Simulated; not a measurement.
## Pulling apart: 1-atom Rh bridge, between Rh (111) faces with pyramids

Aim: conductance and force as the electrodes are drawn apart.

Main program and level: unnamed code; DFT PBE, plane waves, PAW; relaxation of a junction, electrodes held but for their tips, in the first sound run; inputs show where later runs differ.

### Step 1. Set-up

The cell holds 63 atoms: 63 Rh. Cell: a = 8.125 Å, b = 8.125 Å, c = 24.466 Å, α = 90.0°, β = 90.0°, γ = 60.0°. Electrodes: Rh (111) 3x3 face with a four-atom pyramid; the apex atoms were set 4.875 Å apart. Regions: lower lead, 31 atoms (31 Rh); bridge, 1 atom (1 Rh); upper lead, 31 atoms (31 Rh). The structure is stacked along c, and the current runs across the ab planes.

### Step 2. Relaxing the junction, displacement 0 Å

The bridge and the electrodes' tips relax, while 54 atoms stay at the lead's spacing, so that the ends still repeat as a lead.

input.yaml reads:

```yaml
crystal:
  lattice:
    - [8.1246569158, 0.0, 0.0]
    - [4.0623284579, 7.0361592861, 0.0]
    - [0.0, 0.0, 24.4664827141]
  atoms:
    - { symbol: Rh, position: [0.722222222, 0.722222222, 0.0] }
    - { symbol: Rh, position: [0.722222222, 0.055555556, 0.0] }
    - { symbol: Rh, position: [0.722222222, 0.388888889, 0.0] }
    - { symbol: Rh, position: [0.055555556, 0.722222222, 0.0] }
    - { symbol: Rh, position: [0.055555556, 0.055555556, 0.0] }
    - { symbol: Rh, position: [0.055555556, 0.388888889, 0.0] }
    - { symbol: Rh, position: [0.388888889, 0.722222222, 0.0] }
    - { symbol: Rh, position: [0.388888889, 0.055555556, 0.0] }
    - { symbol: Rh, position: [0.388888889, 0.388888889, 0.0] }
    - { symbol: Rh, position: [0.833333333, 0.833333333, 0.090378807] }
    - { symbol: Rh, position: [0.833333333, 0.166666667, 0.090378807] }
    - { symbol: Rh, position: [0.833333333, 0.5, 0.090378807] }
    - { symbol: Rh, position: [0.166666667, 0.833333333, 0.090378807] }
    - { symbol: Rh, position: [0.166666667, 0.166666667, 0.090378807] }
    - { symbol: Rh, position: [0.166666667, 0.5, 0.090378807] }
    - { symbol: Rh, position: [0.5, 0.833333333, 0.090378807] }
    - { symbol: Rh, position: [0.5, 0.166666667, 0.090378807] }
    - { symbol: Rh, position: [0.5, 0.5, 0.090378807] }
    - { symbol: Rh, position: [0.944444444, 0.944444444, 0.180757615] }
    - { symbol: Rh, position: [0.944444444, 0.277777778, 0.180757615] }
    - { symbol: Rh, position: [0.944444444, 0.611111111, 0.180757615] }
    - { symbol: Rh, position: [0.277777778, 0.944444444, 0.180757615] }
    - { symbol: Rh, position: [0.277777778, 0.277777778, 0.180757615] }
    - { symbol: Rh, position: [0.277777778, 0.611111111, 0.180757615] }
    - { symbol: Rh, position: [0.611111111, 0.944444444, 0.180757615] }
    - { symbol: Rh, position: [0.611111111, 0.277777778, 0.180757615] }
    - { symbol: Rh, position: [0.611111111, 0.611111111, 0.180757615] }
    - { symbol: Rh, position: [0.388888889, 0.388888889, 0.271136422] }
    - { symbol: Rh, position: [0.722222222, 0.388888889, 0.271136422] }
    - { symbol: Rh, position: [0.388888889, 0.722222222, 0.271136422] }
    - { symbol: Rh, position: [0.5, 0.5, 0.355188713] }
    - { symbol: Rh, position: [0.512308212, 0.5, 0.454810596] }
    - { symbol: Rh, position: [0.5, 0.5, 0.554432479] }
    - { symbol: Rh, position: [0.611111111, 0.611111111, 0.63848477] }
    - { symbol: Rh, position: [0.277777778, 0.611111111, 0.63848477] }
    - { symbol: Rh, position: [0.611111111, 0.277777778, 0.63848477] }
    - { symbol: Rh, position: [0.388888889, 0.388888889, 0.728863578] }
    - { symbol: Rh, position: [0.388888889, 0.722222222, 0.728863578] }
    - { symbol: Rh, position: [0.388888889, 0.055555556, 0.728863578] }
    - { symbol: Rh, position: [0.722222222, 0.388888889, 0.728863578] }
    - { symbol: Rh, position: [0.722222222, 0.722222222, 0.728863578] }
    - { symbol: Rh, position: [0.722222222, 0.055555556, 0.728863578] }
    - { symbol: Rh, position: [0.055555556, 0.388888889, 0.728863578] }
    - { symbol: Rh, position: [0.055555556, 0.722222222, 0.728863578] }
    - { symbol: Rh, position: [0.055555556, 0.055555556, 0.728863578] }
    - { symbol: Rh, position: [0.5, 0.5, 0.819242385] }
    - { symbol: Rh, position: [0.5, 0.833333333, 0.819242385] }
    - { symbol: Rh, position: [0.5, 0.166666667, 0.819242385] }
    - { symbol: Rh, position: [0.833333333, 0.5, 0.819242385] }
    - { symbol: Rh, position: [0.833333333, 0.833333333, 0.819242385] }
    - { symbol: Rh, position: [0.833333333, 0.166666667, 0.819242385] }
    - { symbol: Rh, position: [0.166666667, 0.5, 0.819242385] }
    - { symbol: Rh, position: [0.166666667, 0.833333333, 0.819242385] }
    - { symbol: Rh, position: [0.166666667, 0.166666667, 0.819242385] }
    - { symbol: Rh, position: [0.611111111, 0.611111111, 0.909621193] }
    - { symbol: Rh, position: [0.611111111, 0.944444444, 0.909621193] }
    - { symbol: Rh, position: [0.611111111, 0.277777778, 0.909621193] }
    - { symbol: Rh, position: [0.944444444, 0.611111111, 0.909621193] }
    - { symbol: Rh, position: [0.944444444, 0.944444444, 0.909621193] }
    - { symbol: Rh, position: [0.944444444, 0.277777778, 0.909621193] }
    - { symbol: Rh, position: [0.277777778, 0.611111111, 0.909621193] }
    - { symbol: Rh, position: [0.277777778, 0.944444444, 0.909621193] }
    - { symbol: Rh, position: [0.277777778, 0.277777778, 0.909621193] }
kpoints:
  mp_grid: { grid: [2, 2, 1] }
scf:
  occupations: { method: fermi_dirac, width: 0.1 }
hamiltonian:
  xc: pbe
relax:
  constraints:
    - { sites: [0, 1, 2, 3, 4, 5, 6, 7, 8, 9, 10, 11, 12, 13, 14, 15, 16, 17, 18, 19, 20, 21, 22, 23, 24, 25, 26, 36, 37, 38, 39, 40, 41, 42, 43, 44, 45, 46, 47, 48, 49, 50, 51, 52, 53, 54, 55, 56, 57, 58, 59, 60, 61, 62] }
  f_tol: 0.05
  max_steps: 45
```

Launch:

```
> dft run input.yaml --threads 16 --pin off --max-ram 61440MiB --backend cuda --events-out ev --progress --plain --runs-dir out --max-vram 78GiB
```

Numbers of over 12 decimals in the logs are rounded to 6 here.

The program printed:

```text
Engine: dft, aarch64-unknown-linux-gnu
Pseudopotentials: kind: paw
Pseudopotential: Rh, paw, valence charge 17, recommended cutoff 420 eV (normal), Rh.paw
Functional definition: PBE
  parameter kappa = 0.804
  parameter beta = 0.066725
  exchange = pbe_x(kappa = kappa, mu = beta*pi^2/3)
  correlation = pbe_c(beta = beta)
[...]
Crystal: 63 atoms, lattice volume = 1398.660 Å³
Basis set: ecut = 420 eV, 27327 PW (Γ), exchange–correlation on 120×120×360 points (8 copies of the dense FFT grid, shifted against one another)
Bands: 643, of which v1, the nominal top of the filled ones, is band 536 counted from 1 (535 counted from 0)
Symmetry: 2 space group operations
Space group: C2 (ITA 5), of the structure as read, at distance tolerance 1.1e-4 Å
k-points: 3 of 4
Non-local potential: Rh, projectors of the file, l = 0: 3, l = 1: 2, l = 2: 2, l = 3: 1
PAW form: soft (Blöchl's): semilocal exchange-correlation on the pseudo side does not see the compensation charge
PAW one-centre angular grid: Rh, 590 points (default); XC on 64 Gauss nodes
Initial density: superposition of atomic densities (neutral atoms: chi_scale 0, normalization atom), corrected by the library's trained network
Initial wavefunctions: pseudopotential atomic-orbital guess
[...]
Functional: x = pbe(κ = 0.804, μ = 0.219515), c = pbe(β = 0.066725)
SCF iter   1: F=—  HF=-403355.353831 eV  |F-HF|=—  |Δ(HF+E_count)|=         —  Δρ=1.90e-2  dr2=2.33e1  ethr=1.77e-3  ⟨swp⟩=6.0  Hψ=6439  notcnv=0  defer=75
preconditioner: auto → LDOS  [metal: Δε(μ)=0.021 eV  Ē_g=5.226 eV  σ=0.100 eV  W_gap=0.05  n_scr=434 (ndim 8)  ℏωp=23.6 eV  f_vac=0.305  D(μ)=117.43/eV (n_scr^D=1374)  β→1.0]
SCF iter   2: F=—  HF=-403354.775888 eV  |F-HF|=—  |Δ(HF+E_count)|=   5.78e-1  Δρ=1.80e-2  dr2=1.61e1  ethr=1.77e-3  ⟨swp⟩=2.0  Hψ=2277  notcnv=0  defer=105
[...]
SCF iter  10: F=-403354.835820 eV  HF=-403354.835842 eV  |F-HF|=2.23e-5  |Δ(HF+E_count)|=   4.97e-6  Δρ=2.71e-5  dr2=2.38e-5  ethr=5.84e-9  ⟨swp⟩=3.0  Hψ=6066  notcnv=0
SCF 1 converged in 10 iterations: F = -403354.835820 eV  dr2 = 2.38e-5
  greatest PAW one-centre occupation: 1.000 electrons in one spin orbital (limit 2), on the Rh atom at site 60 (counted from 0), in its partial waves of l = 0
relax step   1: F+E_penalty+E_count = -403354.83581996 eV  Δ(F+E_penalty+E_count) = +0.000e0 eV  max|allowed force component| = 1.233e0 eV/Å  Δτ_max = 0.0000 Å  (10 SCF iters, dr2 threshold 6.25e-5 eV, accepted)
[...]
SCF iter   1: F=—  HF=-403356.092631 eV  |F-HF|=—  |Δ(HF+E_count)|=         —  Δρ=2.96e-2  dr2=4.35e1  ethr=3.10e-3  ⟨swp⟩=4.3  Hψ=4955  notcnv=0  defer=87
preconditioner: auto → LDOS  [metal: Δε(μ)=0.005 eV  Ē_g=5.314 eV  σ=0.100 eV  W_gap=0.01  n_scr=434 (ndim 8)  ℏωp=23.6 eV  f_vac=0.313  D(μ)=109.83/eV (n_scr^D=1252)  β→1.0]
SCF iter   2: F=—  HF=-403355.212277 eV  |F-HF|=—  |Δ(HF+E_count)|=   8.80e-1  Δρ=1.38e-2  dr2=2.95e0  ethr=3.10e-3  ⟨swp⟩=2.0  Hψ=2278  notcnv=0  defer=103
[...]
SCF iter   8: F=-403355.182278 eV  HF=-403355.182301 eV  |F-HF|=2.27e-5  |Δ(HF+E_count)|=   3.49e-6  Δρ=3.25e-5  dr2=2.68e-5  ethr=8.87e-9  ⟨swp⟩=2.0  Hψ=6159  notcnv=0
SCF 2 converged in 8 iterations: F = -403355.182278 eV  dr2 = 2.68e-5
  greatest PAW one-centre occupation: 1.000 electrons in one spin orbital (limit 2), on the Rh atom at site 39 (counted from 0), in its partial waves of l = 0
relax step   2: F+E_penalty+E_count = -403355.18227840 eV  Δ(F+E_penalty+E_count) = -3.465e-1 eV  max|allowed force component| = 1.357e0 eV/Å  Δτ_max = 0.1988 Å  (8 SCF iters, dr2 threshold 9.50e-5 eV, accepted)
[...]
iter 1 solved again at ethr=5.46e-4 eV; its pass at ethr=3.10e-3 eV (dr2=5.85e0 eV) is discarded
[...]
SCF iter   7: F=-403355.451867 eV  HF=-403355.451878 eV  |F-HF|=1.07e-5  |Δ(HF+E_count)|=   4.30e-6  Δρ=2.99e-5  dr2=2.30e-5  ethr=9.34e-9  ⟨swp⟩=2.3  Hψ=6243  notcnv=0
SCF 3 converged in 7 iterations: F = -403355.451867 eV  dr2 = 2.30e-5
relax step   3: F+E_penalty+E_count = -403355.45186701 eV  Δ(F+E_penalty+E_count) = -2.696e-1 eV  max|allowed force component| = 1.266e-1 eV/Å  Δτ_max = 0.0662 Å  (7 SCF iters, dr2 threshold 1.00e-4 eV, accepted)
[...]
relax step   4: F+E_penalty+E_count = -403355.44825393 eV  Δ(F+E_penalty+E_count) = +3.613e-3 eV  max|allowed force component| = 1.157e-1 eV/Å  Δτ_max = 0.1777 Å  (10 SCF iters, rejected (line search))
[...]
relax step   5: F+E_penalty+E_count = -403355.45433434 eV  Δ(F+E_penalty+E_count) = -2.467e-3 eV  max|allowed force component| = 4.543e-2 eV/Å  Δτ_max = 0.0157 Å  (9 SCF iters, accepted)
[...]
relax step   6: F+E_penalty+E_count = -403355.45521041 eV  Δ(F+E_penalty+E_count) = -8.761e-4 eV  max|allowed force component| = 7.832e-3 eV/Å  Δτ_max = 0.0149 Å  (8 SCF iters, accepted)
[...]
SCF 7 converged in 7 iterations: F = -403355.455314 eV  dr2 = 9.53e-8
relax step   7: F+E_penalty+E_count = -403355.45531444 eV  Δ(F+E_penalty+E_count) = -1.040e-4 eV  max|allowed force component| = 4.620e-3 eV/Å  Δτ_max = 0.0183 Å  (7 SCF iters, accepted)
SCF converged after 7 iterations
[...]
- { symbol: Rh, position: [0.722222222, 0.055555556, -2.1428570624275927e-10] }
    - { symbol: Rh, position: [0.722222222, 0.388888889, -2.1428570624275927e-10] }
    - { symbol: Rh, position: [0.055556, 0.722222, -2.1428570624275927e-10] }
    - { symbol: Rh, position: [0.055556, 0.055555556, -2.1428570624275927e-10] }
    - { symbol: Rh, position: [0.055556, 0.388888889, -2.1428570624275927e-10] }
    - { symbol: Rh, position: [0.388889, 0.722222, -2.1428570624275927e-10] }
    - { symbol: Rh, position: [0.388889, 0.055555556, -2.1428570624275927e-10] }
    - { symbol: Rh, position: [0.388889, 0.388888889, -2.1428570624275927e-10] }
    - { symbol: Rh, position: [0.833333, 0.833333333, 0.090379] }
    - { symbol: Rh, position: [0.833333, 0.166666667, 0.090379] }
    - { symbol: Rh, position: [0.833333, 0.5, 0.090379] }
    - { symbol: Rh, position: [0.166667, 0.833333333, 0.090379] }
    - { symbol: Rh, position: [0.166667, 0.166666667, 0.090379] }
    - { symbol: Rh, position: [0.166667, 0.5, 0.090379] }
    - { symbol: Rh, position: [0.500000, 0.833333333, 0.090379] }
    - { symbol: Rh, position: [0.500000, 0.166666667, 0.090379] }
    - { symbol: Rh, position: [0.5, 0.5, 0.090379] }
    - { symbol: Rh, position: [0.9444444445, 0.944444444, 0.180758] }
    - { symbol: Rh, position: [0.944444, 0.277777778, 0.180758] }
    - { symbol: Rh, position: [0.944444, 0.611111111, 0.180758] }
    - { symbol: Rh, position: [0.277777778, 0.944444444, 0.180758] }
    - { symbol: Rh, position: [0.277778, 0.277777778, 0.180758] }
    - { symbol: Rh, position: [0.277778, 0.611111111, 0.180758] }
    - { symbol: Rh, position: [0.611111, 0.944444444, 0.180758] }
    - { symbol: Rh, position: [0.611111111, 0.277777778, 0.180758] }
    - { symbol: Rh, position: [0.611111111, 0.611111111, 0.180758] }
    - { symbol: Rh, position: [0.395119, 0.395087, 0.267261] }
    - { symbol: Rh, position: [0.709199, 0.395592, 0.267458] }
    - { symbol: Rh, position: [0.395519, 0.709440, 0.267378] }
    - { symbol: Rh, position: [0.498404, 0.500077, 0.355920] }
    - { symbol: Rh, position: [0.518473, 0.5, 0.454811] }
    - { symbol: Rh, position: [0.498481, 0.499923, 0.553701] }
    - { symbol: Rh, position: [0.604791, 0.604408, 0.642163] }
    - { symbol: Rh, position: [0.290206, 0.604913, 0.642360] }
    - { symbol: Rh, position: [0.604959, 0.290560, 0.642243] }
    - { symbol: Rh, position: [0.388889, 0.388888889, 0.728864] }
    - { symbol: Rh, position: [0.388889, 0.722222, 0.728864] }
    - { symbol: Rh, position: [0.388889, 0.055555556, 0.728864] }
    - { symbol: Rh, position: [0.722222222, 0.388888889, 0.728864] }
    - { symbol: Rh, position: [0.722222, 0.722222, 0.728864] }
[...]
- { symbol: Rh, position: [0.166667, 0.5, 0.819242] }
    - { symbol: Rh, position: [0.166667, 0.833333333, 0.819242] }
    - { symbol: Rh, position: [0.166667, 0.166666667, 0.819242] }
    - { symbol: Rh, position: [0.611111111, 0.611111111, 0.909621] }
    - { symbol: Rh, position: [0.611111, 0.944444444, 0.909621] }
    - { symbol: Rh, position: [0.611111111, 0.277777778, 0.909621] }
    - { symbol: Rh, position: [0.944444, 0.611111111, 0.909621] }
    - { symbol: Rh, position: [0.9444444445, 0.944444444, 0.909621] }
    - { symbol: Rh, position: [0.944444, 0.277777778, 0.909621] }
    - { symbol: Rh, position: [0.277778, 0.611111111, 0.909621] }
    - { symbol: Rh, position: [0.277777778, 0.944444444, 0.909621] }
    - { symbol: Rh, position: [0.277778, 0.277777778, 0.909621] }
```

The job ended after 9.6 s (1 × NVIDIA GB200 with 16 threads of Arm Neoverse V2, shared host; peak memory 1.6 GiB; 23 s of CPU time).

Relaxation path:

```
step  energy less that of the first step (eV)  largest force component (eV/Å)
   1                                   0.0000                          1.2327
   2                                  -0.3465                          1.3573
   3                                  -0.6160                          0.1266
   4                                  -0.6124                          0.1157
   5                                  -0.6185                          0.0454
   6                                  -0.6194                          0.0078
   7                                  -0.6195                          0.0046
```

Relaxation step 4 was tried and not accepted.

Forces are held to the 2 operations that the run works with; a distortion that breaks them can't arise in this run.

The atoms that moved most (Å):

```csv
atom,dx,dy,dz,length
Rh35,0.076,-0.044,0.095,0.129
Rh28,0.076,0.044,-0.095,0.129
Rh36,0.002,0.090,0.092,0.129
Rh30,0.002,-0.090,-0.092,0.129
Rh34,-0.079,-0.047,0.090,0.128
Rh29,-0.079,0.047,-0.090,0.128
Rh32,0.050,0.000,0.000,0.050
Rh31,-0.013,0.001,0.018,0.022
```

This step gave:

* energy at zero smearing: -403353.5463 eV

The largest force component on a free atom ends at 0.005 eV/Å, under the limit of 0.05. The apex atoms end 4.84 Å apart, and their nearest bridge atoms lie at 2.42 Å (Rh–Rh) and 2.42 Å (Rh–Rh).

(Continued in part 2 of 7.)

[Logs are printed without paths, hosts, clocks, repeated set-up lines and the standing remarks that a program may print on its own settings, such as how far it seeks lower states.]

[Hosts, paths, dates, database ids (printed as entryN), source tags and the programs' standing remarks are cut or masked in the printed files.]
